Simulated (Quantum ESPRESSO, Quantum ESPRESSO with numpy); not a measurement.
# CsH (invented, zincblende type): band edges, effective masses and transport, part 5 of 5

How do electrons and holes move in CsH (invented, zincblende type)? Find the band edges, their curvature and the transport coefficients against doping.

Quantum ESPRESSO 7.5; DFT PBE, scalar-relativistic, plane waves, GBRV ultrasoft pseudopotentials.

So far. Step 6 (Bands along a path): On this path the gap is indirect, 2.87 eV, with the valence top at W and the conduction bottom at X. The least direct gap is 2.91 eV. Step 7 (Curvature at the band edges): The refined gap is 2.874 eV, 10 meV under the value on the ground-state mesh, which misses an extremum. Spin–orbit coupling is left out, and with these heavy atoms it can move the edges and change the masses.

## 8. Transport from the interpolated bands

Boltzmann transport with one relaxation time: doping only moves the chemical potential, and τ drops out of the Seebeck and Hall coefficients.

This step: DFT PBE, scalar-relativistic, plane waves, GBRV ultrasoft pseudopotentials (Quantum ESPRESSO with numpy post-processing).

Numbers from this step:

* hole density-of-states mass at 300 K: 15.7 m_e, all valleys
* electron density-of-states mass at 300 K: 2.58 m_e, all valleys; rough where light
* gap used: 2.874 eV

Rigid bands, constant relaxation time; rows that the mesh does not resolve are left out; x, y and z agree. Transport, by row, the first 40 of 48 rows:

| T (K) | doping (cm^-3, + holes) | mu - E_VBM (eV) | S x (uV/K) | sigma/tau x (1/(Ω m s)) | kappa_e/tau x (W/(m K s)) | S² sigma/tau x (W/(m K² s)) | R_H, B along z (cm³/C) | Lorenz number (1e-8 V²/K²) | conductivity mass (m_e) | minority/majority carriers | mean S with tau ~ 1/DOS (uV/K) |
| --- | --- | --- | --- | --- | --- | --- | --- | --- | --- | --- | --- |
| 300 | -1.00e21 | 3.002 | -78.8 | 2.65e19 | 1.75e14 | 1.64e11 | -0.00529 | 2.2 | 1.06 | 5.70e-51 | -50.9 |
| 300 | -3.00e20 | 2.925 | -148.2 | 8.30e18 | 5.05e13 | 1.82e11 | -0.0176 | 2.03 | 1.02 | 3.80e-49 | -107.2 |
| 300 | -1.00e20 | 2.881 | -228.7 | 2.82e18 | 1.64e13 | 1.47e11 | -0.0531 | 1.94 | 1 | 6.20e-48 | -180.1 |
| 300 | -3.00e19 | 2.844 | -326.7 | 8.52e17 | 4.84e12 | 9.09e10 | -0.177 | 1.9 | 0.993 | 8.60e-47 | -274.6 |
| 300 | -1.00e19 | 2.814 | -419.7 | 2.84e17 | 1.61e12 | 5.01e10 | -0.532 | 1.88 | 0.99 | 8.30e-46 | -366.4 |
| 300 | -3.00e18 | 2.782 | -522.8 | 8.54e16 | 4.81e11 | 2.33e10 | -1.77 | 1.88 | 0.99 | 9.40e-45 | -469.1 |
| 300 | -1.00e18 | 2.754 | -617.3 | 2.85e16 | 1.60e11 | 1.09e10 | -5.32 | 1.88 | 0.99 | 8.50e-44 | -563.5 |
| 300 | -1.00e17 | 2.694 | -815.7 | 2.85e15 | 1.60e10 | 1.89e9 | -53.3 | 1.88 | 0.989 | 8.50e-42 | -761.8 |
| 300 | 1.00e17 | 0.2496 | 1018 | 5.84e14 | 2.23e9 | 6.05e8 | 30.9 | 1.27 | 4.82 | 8.60e-42 | 1026 |
| 300 | 1.00e18 | 0.19 | 819.4 | 5.84e15 | 2.23e10 | 3.92e9 | 3.09 | 1.27 | 4.83 | 8.50e-44 | 827.3 |
| 300 | 3.00e18 | 0.1616 | 724.7 | 1.75e16 | 6.68e10 | 9.20e9 | 1.03 | 1.27 | 4.83 | 9.50e-45 | 732.7 |
| 300 | 1.00e19 | 0.1304 | 621 | 5.84e16 | 2.23e11 | 2.25e10 | 0.309 | 1.27 | 4.83 | 8.50e-46 | 629 |
| 300 | 3.00e19 | 0.1019 | 526.3 | 1.75e17 | 6.68e11 | 4.85e10 | 0.103 | 1.27 | 4.83 | 9.40e-47 | 534.5 |
| 300 | 1.00e20 | 0.0704 | 422.6 | 5.83e17 | 2.23e12 | 1.04e11 | 0.0306 | 1.28 | 4.83 | 8.30e-48 | 431.3 |
| 300 | 3.00e20 | 0.0407 | 327.9 | 1.74e18 | 6.74e12 | 1.87e11 | 0.00999 | 1.29 | 4.85 | 8.80e-49 | 338.3 |
| 300 | 1.00e21 | 0.005 | 224 | 5.74e18 | 2.30e13 | 2.88e11 | 0.00279 | 1.33 | 4.91 | 6.70e-50 | 238.9 |
| 600 | -1.00e21 | 2.983 | -138.5 | 2.54e19 | 2.98e14 | 4.87e11 | -0.00525 | 1.95 | 1.11 | 3.00e-25 | -94.8 |
| 600 | -3.00e20 | 2.887 | -227 | 7.92e18 | 8.79e13 | 4.08e11 | -0.0176 | 1.85 | 1.07 | 6.30e-24 | -177.9 |
| 600 | -1.00e20 | 2.82 | -316.6 | 2.67e18 | 2.90e13 | 2.68e11 | -0.0529 | 1.81 | 1.06 | 7.00e-23 | -264.6 |
| 600 | -3.00e19 | 2.754 | -418.4 | 8.04e17 | 8.68e12 | 1.41e11 | -0.177 | 1.8 | 1.05 | 8.40e-22 | -365.3 |
| 600 | -1.00e19 | 2.696 | -512.5 | 2.68e17 | 2.89e12 | 7.05e10 | -0.53 | 1.79 | 1.05 | 7.70e-21 | -459.1 |
| 600 | -3.00e18 | 2.633 | -616.1 | 8.06e16 | 8.67e11 | 3.06e10 | -1.77 | 1.79 | 1.05 | 8.60e-20 | -562.5 |
| 600 | -1.00e18 | 2.576 | -710.7 | 2.69e16 | 2.89e11 | 1.36e10 | -5.3 | 1.79 | 1.05 | 7.80e-19 | -657.1 |
| 600 | -1.00e17 | 2.457 | -909.1 | 2.69e15 | 2.89e10 | 2.22e9 | -53 | 1.79 | 1.05 | 7.80e-17 | -855.5 |
| 600 | 1.00e17 | 0.5394 | 1058 | 5.36e14 | 3.30e9 | 6.00e8 | 16.8 | 1.02 | 5.25 | 7.80e-17 | 1084 |
| 600 | 1.00e18 | 0.4204 | 859.5 | 5.36e15 | 3.30e10 | 3.96e9 | 1.68 | 1.02 | 5.25 | 7.80e-19 | 885.1 |
| 600 | 3.00e18 | 0.3635 | 764.8 | 1.61e16 | 9.89e10 | 9.41e9 | 0.56 | 1.02 | 5.25 | 8.60e-20 | 790.4 |
| 600 | 1.00e19 | 0.3012 | 661.1 | 5.36e16 | 3.30e11 | 2.34e10 | 0.168 | 1.02 | 5.25 | 7.70e-21 | 686.6 |
| 600 | 3.00e19 | 0.2443 | 566.4 | 1.61e17 | 9.89e11 | 5.16e10 | 0.0558 | 1.02 | 5.25 | 8.60e-22 | 592 |
| 600 | 1.00e20 | 0.1816 | 462.5 | 5.36e17 | 3.30e12 | 1.15e11 | 0.0166 | 1.03 | 5.26 | 7.70e-23 | 488.2 |
| 600 | 3.00e20 | 0.1233 | 367.4 | 1.60e18 | 9.97e12 | 2.16e11 | 0.00538 | 1.04 | 5.27 | 8.30e-24 | 393.4 |
| 600 | 1.00e21 | 0.056 | 262.3 | 5.30e18 | 3.39e13 | 3.65e11 | 0.00145 | 1.06 | 5.32 | 6.70e-25 | 289.1 |
| 900 | -1.00e21 | 2.95 | -180.1 | 2.38e19 | 3.64e14 | 7.70e11 | -0.00518 | 1.7 | 1.19 | 1.50e-16 | -129.4 |
| 900 | -3.00e20 | 2.83 | -275.5 | 7.40e18 | 1.11e14 | 5.62e11 | -0.0175 | 1.66 | 1.14 | 2.30e-15 | -222.4 |
| 900 | -1.00e20 | 2.737 | -367.6 | 2.49e18 | 3.69e13 | 3.37e11 | -0.0525 | 1.65 | 1.13 | 2.30e-14 | -313.3 |
| 900 | -3.00e19 | 2.641 | -470.4 | 7.51e17 | 1.11e13 | 1.66e11 | -0.175 | 1.64 | 1.13 | 2.70e-13 | -415.6 |
| 900 | -1.00e19 | 2.555 | -564.8 | 2.50e17 | 3.69e12 | 7.99e10 | -0.526 | 1.64 | 1.12 | 2.40e-12 | -509.9 |
| 900 | -3.00e18 | 2.461 | -668.4 | 7.52e16 | 1.11e12 | 3.36e10 | -1.75 | 1.64 | 1.12 | 2.70e-11 | -613.5 |
| 900 | -1.00e18 | 2.376 | -763.1 | 2.51e16 | 3.69e11 | 1.46e10 | -5.26 | 1.64 | 1.12 | 2.50e-10 | -708.1 |
| 900 | -1.00e17 | 2.197 | -961.5 | 2.51e15 | 3.69e10 | 2.32e9 | -52.6 | 1.64 | 1.12 | 2.50e-8 | -906.5 |

Mean of the diagonal. Seebeck coefficient against p-type doping:

| p-type doping (cm^-3) | 300 K (μV/K) | 600 K (μV/K) | 900 K (μV/K) |
| --- | --- | --- | --- |
| 1.0e17 | 1018 | 1058 | 1074 |
| 1.0e18 | 819 | 860 | 876 |
| 3.0e18 | 725 | 765 | 781 |
| 1.0e19 | 621 | 661 | 677 |
| 3.0e19 | 526 | 566 | 582 |
| 1.0e20 | 423 | 462 | 478 |
| 3.0e20 | 328 | 367 | 383 |
| 1.0e21 | 224 | 262 | 278 |

The density of states by energy, zero at the valence-band maximum; read off at these points:

energy (eV), density of states (states/eV/cell) and a bar:
```
    -1.10       0.00 
    -1.00       0.15 #
    -0.90       0.27 #
    -0.80       0.41 #
    -0.70       0.52 ##
    -0.60       0.73 ###
    -0.50       1.03 ####
    -0.40       1.49 #####
    -0.30       2.81 ##########
    -0.20       3.92 ##############
    -0.10       5.20 ##################
    -0.04       8.44 ##############################
     0.00       1.04 ####
     0.10       0.00 
     0.20       0.00 
     0.30       0.00 
     0.40       0.00 
     0.50       0.00 
     0.60       0.00 
     0.70       0.00 
     0.80       0.00 
     0.90       0.00 
     1.00       0.00 
     1.10       0.00 
     1.20       0.00 
     1.30       0.00 
     1.40       0.00 
     1.50       0.00 
     1.60       0.00 
     1.70       0.00 
     1.80       0.00 
     1.90       0.00 
     2.00       0.00 
     2.10       0.00 
     2.20       0.00 
     2.30       0.00 
     2.40       0.00 
     2.50       0.00 
     2.60       0.00 
     2.70       0.00 
     2.80       0.00 
     2.90       0.37 #
     3.00       1.00 ####
     3.10       1.42 #####
     3.20       1.90 #######
     3.30       3.88 ##############
     3.32       4.25 ###############
     3.40       2.95 ###########
     3.50       2.69 ##########
     3.60       3.11 ###########
     3.64       3.62 #############
     3.70       2.45 #########
     3.80       0.25 #
     3.90       0.04 
     4.00       0.93 ###
     4.10       2.16 ########
     4.20       3.15 ###########
     4.30       4.14 ###############
```

Settings: bands on 16×16×16 points, 940 star functions (5 a point), sums on 99×99×99; no shift of the gap.

The thermal density-of-states mass of electrons, 2.6 mₑ, agrees with 2.4 mₑ from the curvature and the valley count.

## 9. Results

* gap: 2.874 eV, indirect
* valence-band maximum: W
* conduction-band minimum: X
* electron masses (mₑ): 0.694, 0.694, 3.14
* electron valleys: 3
* hole masses (mₑ): 2.88, 2.88, 8.14
* hole valleys: 6
* Seebeck coefficient at 300 K, n-type 1e19 cm⁻³ (x, y, z): -420, -420, -420 µV/K
* Seebeck coefficient at 300 K, p-type 1e19 cm⁻³ (x, y, z): 621, 621, 621 µV/K

In words: CsH (invented, zincblende type) has an indirect gap of 2.87 eV at this level, from W to X, with conductivity masses of 0.94 mₑ (from the curvature) for electrons and 3.7 mₑ for holes. The conduction valley is strongly anisotropic: its heaviest mass is 4.5 times its lightest. At 1e20 cm⁻³ and 300 K the power factor over τ is larger for electrons, by a factor of 1.4; equal relaxation times are assumed, which favours heavy bands. Between 1e17 and 1e18 cm⁻³ the Seebeck coefficient of holes falls by 198 µV/K, the (k/e) ln 10 = 198 µV/K a decade of a non-degenerate gas. At 300 K and 1e18 cm⁻³ the holes give a Lorenz number of 1.27e-8 V²/K², against 1.86e-8 for one parabolic band: bands that are flat along one direction or narrow against kT pull it down (1.49e-8 in two dimensions). Holes this heavy tend to trap themselves as small polarons, for which band transport fails. Semilocal functionals usually give gaps that are too small, and light masses that are too light along with them. Spin–orbit coupling is left out, which can shift and split bands of the heavier elements. The structure was built on a prototype and is not known to exist; its stability against other structures was not tested.

Measured cost of this study's runs, whether or not they are used above (Quantum ESPRESSO's pw.x, PBE, CsH, 2 atoms, cutoff 40 Ry), all on 4 MPI ranks of Arm Neoverse V1, shared host:

| run | k-mesh | dense mesh | runs | wall time |
| --- | --- | --- | --- | --- |
| SCF | 6×6×6 | – | 2 | 2.7 to 3.8 s each |
| cell relaxation | 6×6×6 | – | 1 | 21 s |
| states at fixed density | 16×16×16 | 16×16×16 | 1 | 30 s |
| bands at fixed density | – | – | 2 | 10 to 23 s each |

Each time is that of one step. Some steps read the files of earlier runs, which need not all be listed here.

[Launcher and loader lines and one remark on files are left out of these logs.]

[Logs are printed without paths, hosts, clocks, repeated set-up lines and the standing remarks that a program may print on its own settings, such as how far it seeks lower states.]

[Hosts, paths, dates, database ids (printed as entryN), source tags and the programs' standing remarks are cut or masked in the printed files.]
